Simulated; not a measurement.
Computed results, one entry a study.

**Relaxing random alloy of the tetragonal HfO2-TiO2 line, x = 0.5 (96 atoms)**

The cell holds 96 atoms: 16 Ti, 16 Hf and 64 O. Its edges and angles: a = 10.181 Å, b = 9.539 Å, c = 11.413 Å, α = 90.0°, β = 90.1°, γ = 90.0°. It derives from HfO2 (tetragonal HfO2-TiO2) and TiO2, repeated 2×2×2. tetragonal HfO2-TiO2: 96 atoms, 16 of 32 Hf sites given to Ti at random, cell and internal coordinates interpolated linearly between the end members (Vegard's rule), displaced by a Gaussian of 0.02 Å. Lattice constants are starting values near those of PBE; then relaxed.

- method: Kohn-Sham DFT, PBE, PAW (set soft_2), plane waves (and 3 further levels or steps)
- program: unnamed code
- settings of one run: cutoff 420 eV, 2×2×2 k-mesh, Fermi-Dirac occupations, smearing width 0.025 eV, threads 5, repeats 1×1×1, PAW set soft 2
- cost: 8 runs, 6.9 min in all on 1 × NVIDIA H100 80GB HBM3 with 5 threads of AMD EPYC 7R13 (Zen 3), shared host (the runs of this entry)
- notes: The highest filled and lowest empty levels differ by 2.90 eV (on the run’s k-points); a semilocal functional tends to put such gaps too low. The host structure and its lattice constant were typed by rule, without a check against the phase diagram. Spin–orbit coupling is left out, which matters for the levels of the heavy elements.
- energy change in the relaxation: -155.8 meV/atom
- r.m.s. displacement: 0.522 Å
- largest displacement: 0.677 Å
- free energy per atom: -3416.6997 eV/atom
- density: 6.96 g/cm³
- pressure: -0.005528 GPa
- r.m.s. force component: 0.00236 eV/Å
- spacing of highest filled and lowest empty level: 2.903 eV
- wall time of the 8 DFT runs: 6.9 min

Relaxation lowers the energy by 156 meV/atom and moves atoms by 0.52 Å r.m.s.; the r.m.s. force component goes from 0.80 to 0.0024 eV/Å. Displacements are taken in the final cell, so they leave out its strain. By the final cutoffs 64 of 256 bonded pairs parted and 0 joined. The cell grew by 10.9 % in volume.

[Hosts, paths, dates, database ids (printed as entryN), source tags and the programs' standing remarks are cut or masked in the printed files.]
